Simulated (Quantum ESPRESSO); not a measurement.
# Rh L₃-edge XANES of BRh (P6_3/mmc), part 2 of 4

What does one-electron theory with a core hole give for the Rh L₃ edge of BRh (P6_3/mmc)?

Quantum ESPRESSO 7.5; X-ray absorption near-edge structure, plane-wave PAW PBEsol, one-electron final states by a Lanczos continued fraction.

So far. Step 2 (The field without a hole): The mesh shows no gap, so the system is treated as a metal and the core electron is put at the Fermi level (neutral cell). Step 3 (Spectrum without a core hole, Rh atom 1): Main maxima below 30 eV (height): 1.4 eV (1.95), 10.5 eV (0.93) and 27.4 eV (0.63). At an L edge the dipole rule selects empty d (and weakly s) states on the absorber, and the strong line at the onset measures the empty part of its d band.

### 5. The atom with a core hole

Level of this step: all-electron atom with a core hole and its PAW potential, PBEsol, scalar-relativistic (Quantum ESPRESSO).

The final state has one core electron fewer, so a PAW data set is made for an atom with that hole.

File Rh.pbesol-spn-kjpaw-2pch.ld1.in:

```
&input
   title='Rh', zed=45., rel=1, iswitch=3, dft='PBESOL',
   config='1s2 2s2 2p5 3s2 3p6 3d10 4s2 4p6 5s2 5p0 4d8'
/
&inputp
   file_pseudopw='Rh.pbesol-spn-kjpaw-2pch.UPF', author='',
   lpaw=.true.,
   pseudotype=3,
   lloc=-1,
   rcloc=1.2,
   which_augfun='PSQ',
   rmatch_augfun_nc=.true.,
   nlcc=.true.,
   new_core_ps=.true.,
   rcore=1.0,
   tm=.true.,
   zval=18,
   lgipaw_reconstruction=.true., use_paw_as_gipaw=.true.
/
6
4S  1  0  2.00  0.00  0.81  1.40  0.0
5S  2  0  2.00  0.00  0.81  1.40  0.0
4P  2  1  6.00  0.00  0.81  1.30  0.0
5P  2  1  0.00  -2.50  0.81  1.30  0.0
4D  3  2  8.00  0.00  0.99  1.70  0.0
4D  3  2  0.00  0.50  0.99  1.70  0.0
```

Launch:

```console
> ld1.x < Rh.pbesol-spn-kjpaw-2pch.ld1.in > Rh.pbesol-spn-kjpaw-2pch.ld1.out
```

The log of the run:

```text
     [... banner and references ...]
PAW data will be used for GIPAW calculation
     --------------------------- All-electron run ----------------------------

     Rh
     scalar relativistic calculation

     atomic number is 45.00
     dft =PBESOL   lsd =0 sic =0 latt =0  beta=0.20 tr2=1.0E-14
     Exchange-correlation= PBESOL
                           (   1   4  10   8   0   0   0)
     mesh =1233 r(mesh) =  98.82371 a.u. xmin = -7.00 dx = 0.01250
     1 Ry =  13.60569312 eV, c = 137.03599908

     n l     nl                  e(Ry)          e(Ha)          e(eV)
     1 0     1S 1( 2.00)     -1704.8493      -852.4247    -23195.6566
     2 0     2S 1( 2.00)      -252.6019      -126.3009     -3436.8238
     2 1     2P 1( 5.00)      -228.0726      -114.0363     -3103.0855
[...]
3 2     3D 1(10.00)       -24.6782       -12.3391      -335.7644
[...]
final scf error:  6.0E-15 reached in  36 iterations

     Etot =   -9340.010845 Ry,   -4670.005423 Ha, -127077.321324 eV

     Ekin =    9675.664622 Ry,    4837.832311 Ha,  131644.123609 eV
     Encl =  -22507.785726 Ry,  -11253.892863 Ha, -306234.025465 eV
     Eh   =    3755.468295 Ry,    1877.734148 Ha,   51095.749157 eV
     Exc  =    -263.358036 Ry,    -131.679018 Ha,   -3583.168625 eV

     normalization and overlap integrals

     s(1S/1S) =  1.000000  <r> =   0.0326  <r2> =    0.0014  r(max) =   0.0211
     s(1S/2S) = -0.010567
     s(1S/3S) = -0.004372
     s(1S/4S) = -0.001878
[...]
s(2S/2S) =  1.000000  <r> =   0.1410  <r2> =    0.0234  r(max) =   0.1186
[...]
s(2P/2P) =  1.000000  <r> =   0.1226  <r2> =    0.0183  r(max) =   0.0947
     s(2P/3P) = -0.002194
     s(2P/4P) = -0.000836
     s(2P/5P) = -0.000158
[...]
Encl =  -22507.785726 Ry,  -11253.892863 Ha, -306234.025465 eV
     Eh   =    3755.468295 Ry,    1877.734148 Ha,   51095.749157 eV
     Exc  =    -263.358036 Ry,    -131.679018 Ha,   -3583.168625 eV

     normalization and overlap integrals

[...]
s(3S/5S) = -0.000200
[...]
s(3P/5P) = -0.000113
     s(3D/3D) =  1.000000  <r> =   0.3577  <r2> =    0.1526  r(max) =   0.2811
     s(3D/4D) = -0.000364
     s(4S/4S) =  1.000000  <r> =   0.9535  <r2> =    1.0304  r(max) =   0.8550
     s(4S/5S) = -0.000119
     s(4P/4P) =  1.000000  <r> =   1.0420  <r2> =    1.2448  r(max) =   0.9101
     s(4P/5P) = -0.000066
     s(5S/5S) =  1.000000  <r> =   3.0651  <r2> =   10.8477  r(max) =   2.5051
     s(5P/5P) =  1.000000  <r> =   4.5805  <r2> =   25.1825  r(max) =   3.4241
     s(4D/4D) =  1.000000  <r> =   1.4181  <r2> =    2.4605  r(max) =   1.0707

     ------------------------ End of All-electron run ------------------------

     ---------------------- Testing the pseudopotential ----------------------

     Rh
     scalar relativistic calculation

     atomic number is 45.00   valence charge is 18.00
     dft = SLA  PW   PSX  PSC   lsd =0 sic =0 latt =0  beta=0.20 tr2=1.0E-14
     mesh =1233 r(mesh) =  98.82371 xmin = -7.00 dx = 0.01250

     n l     nl             e AE (Ry)        e PS (Ry)    De AE-PS (Ry)
[...]
2 1     4P   1( 6.00)       -4.19864       -4.19861       -0.00003
     3 2     4D   1( 8.00)       -0.73790       -0.73788       -0.00002

     eps = 8.3E-15  iter =  8

     Etot =   -9340.010845 Ry,   -4670.005423 Ha, -127077.321324 eV
     Etotps =  -486.785102 Ry,    -243.392551 Ha,   -6623.048712 eV

     Ekin =     342.080916 Ry,     171.040458 Ha,    4654.247972 eV
     Encl =    -782.860573 Ry,    -391.430287 Ha,  -10651.360716 eV
     Ehrt =     217.352745 Ry,     108.676373 Ha,    2957.234750 eV
     Ecxc =    -263.358190 Ry,    -131.679095 Ha,   -3583.170717 eV
     (Ecc =      -3.961747 Ry,      -1.980874 Ha,     -53.902320 eV)

     ---------------------- End of pseudopotential test ----------------------
```

Wall time 0.95 s (1 MPI rank of Intel Xeon Platinum 8375C at 2.90GHz (Ice Lake), shared host); peak memory 0.13 GiB.

### 6. Supercell with XCH, Rh atom 1

The holes are 5.3 Å apart. The excited electron is kept in the cell, where it fills the lowest empty states and screens the hole.

File scf.in:

```
&control
   calculation='scf', prefix='x', pseudo_dir='../pp', outdir='tmp', tprnfor=.true.
/
&system
   ibrav=0, nat=12, ntyp=3, nbnd=75
   ecutwfc=55, ecutrho=560
   occupations='smearing', smearing='mv', degauss=0.015
/
&electrons
   conv_thr=1.2e-07, electron_maxstep=120
   mixing_beta=0.5
/
ATOMIC_SPECIES
Rh0 1.0 Rh.pbesol-spn-kjpaw-2pch.UPF
Rh 1.0 Rh.pbesol-spn-kjpaw.UPF
B 1.0 B.pbesol-n-kjpaw.UPF
CELL_PARAMETERS angstrom
  3.37707028 0.00000000 4.09568486
  -1.68853514 2.92462865 4.09568486
  -1.68853514 -2.92462865 4.09568486
ATOMIC_POSITIONS crystal
Rh0  0.08333333 0.41666667 0.75000000
Rh   0.41666667 0.75000000 0.08333333
Rh   0.75000000 0.08333333 0.41666667
Rh   0.58333333 0.25000000 0.91666667
Rh   0.91666667 0.58333333 0.25000000
Rh   0.25000000 0.91666667 0.58333333
B    0.16666667 0.16666667 0.16666667
B    0.50000000 0.50000000 0.50000000
B    0.83333333 0.83333333 0.83333333
B    0.00000000 0.00000000 0.00000000
B    0.33333333 0.33333333 0.33333333
B    0.66666667 0.66666667 0.66666667
K_POINTS automatic
6 6 6 0 0 0
```

Launch:

```console
> OMP_NUM_THREADS=1 mpirun --oversubscribe --bind-to none -np 4 pw.x -nk 4 -in scf.in > scf.out
```

The log of the run:

```text
     [... banner and references ...]
[banner, memory and clock lines left out]
using ibrav=0 with symmetry is DISCOURAGED, use correct ibrav instead

     G-vector sticks info

     bravais-lattice index     =            0
     lattice parameter (alat)  =      10.0314  a.u.
     unit-cell volume          =     818.9459 (a.u.)^3
     number of atoms/cell      =           12
     number of atomic types    =            3
     number of electrons       =       121.00
     number of Kohn-Sham states=           75
     kinetic-energy cutoff     =      55.0000  Ry
     charge density cutoff     =     560.0000  Ry
     scf convergence threshold =      1.2E-07
     mixing beta               =       0.5000
     number of iterations used =            8  plain     mixing
     Exchange-correlation= SLA  PW   PSX  PSC
                           (   1   4  10   8   0   0   0)

     celldm(1)=  10.031445  celldm(2)=   0.000000  celldm(3)=   0.000000
     celldm(4)=   0.000000  celldm(5)=   0.000000  celldm(6)=   0.000000

     crystal axes: (cart. coord. in units of alat)
               a(1) = (   0.636173   0.000000   0.771546 )
               a(2) = (  -0.318087   0.550942   0.771546 )
               a(3) = (  -0.318087  -0.550942   0.771546 )

     reciprocal axes: (cart. coord. in units 2 pi/alat)
               b(1) = (  1.047932 -0.000000  0.432033 )
               b(2) = ( -0.523966  0.907536  0.432033 )
               b(3) = ( -0.523966 -0.907536  0.432033 )

     PseudoPot. #1 for Rh:     Pseudo is Projector augmented-wave + core cor, Zval = 18.0

     PseudoPot. #2 for Rh:     Pseudo is Projector augmented-wave + core cor, Zval = 17.0

[...]
iteration # 10     ecut=    55.00 Ry     beta= 0.50
     Davidson diagonalization with overlap
     ethr =  9.09E-10,  avg # of iterations =  2.0

     End of self-consistent calculation

          k = 0.0000 0.0000 0.0000 (  5605 PWs)   bands (ev):

   -63.7204 -59.5977 -59.5785 -59.5558 -59.5558 -59.5432 -31.0376 -31.0376
   -30.8762 -27.6768 -27.6768 -27.6665 -27.6513 -27.6513 -27.6435 -27.5980
   -27.5980 -27.5430 -27.5430 -27.4716 -27.3113 -27.2915 -27.2915 -27.1937
[...]
17.4096  17.4179  17.4179  17.5641  19.3707  19.8994  19.8994  20.3603
    20.3603  22.2018  22.2018  22.4549  22.5414  25.0132  25.0132  25.2419
    25.2419  25.6435  25.9748

     [... bands of 31 further k-points ...]

     the Fermi energy is    19.8472 ev

!    total energy              =   -2882.03473171 Ry
     total all-electron energy =    -57457.992107 Ry
     estimated scf accuracy    <       0.00000004 Ry
     smearing contrib. (-TS)   =      -0.00062652 Ry
     internal energy E=F+TS    =   -2882.03410519 Ry

     The total energy is F=E-TS. E is the sum of the following terms:
     one-electron contribution =    -401.63625387 Ry
     hartree contribution      =     288.40202840 Ry
     xc contribution           =    -196.08696828 Ry
     ewald contribution        =   -1101.86729663 Ry
     one-center paw contrib.   =   -1470.84561480 Ry

     convergence has been achieved in  10 iterations

     Forces acting on atoms (cartesian axes, Ry/au):

     atom    1 type  1   force =     0.00000000   -0.00000000    0.00000000
     atom    2 type  2   force =     0.00000000    0.00000000    0.00064082
     atom    3 type  2   force =     0.00000000    0.00000000   -0.00064082
[...]
atom   11 type  3   force =     0.02067699    0.01131758   -0.01199927
     atom   12 type  3   force =    -0.02013981    0.01224801   -0.01199927

     Total force =     0.064856     Total SCF correction =     0.000409

     XML data file, charge density, pseudopotentials, collected wavefunctions
```

Run time: 70 s. Hardware: 4 MPI ranks; peak memory 0.38 GiB.

Energy with the hole: -781755.808 eV, cores included.

(Continued in part 3 of 4.)

[Banner, clock and machine lines of the logs are left out without a mark of their own.]

[Logs are printed without paths, hosts, clocks, repeated set-up lines and the standing remarks that a program may print on its own settings, such as how far it seeks lower states.]

[Hosts, paths, dates, database ids (printed as entryN), source tags and the programs' standing remarks are cut or masked in the printed files.]

[Lists of maxima count a maximum above −3 eV only where it reaches 4 % of the highest in the window and stands out from its surroundings by 2 % of it (1.5 % where it reaches 55 %); shoulders and weaker maxima are passed over, and of the rest the first, up to two pre-edge ones and the few strongest are named.]
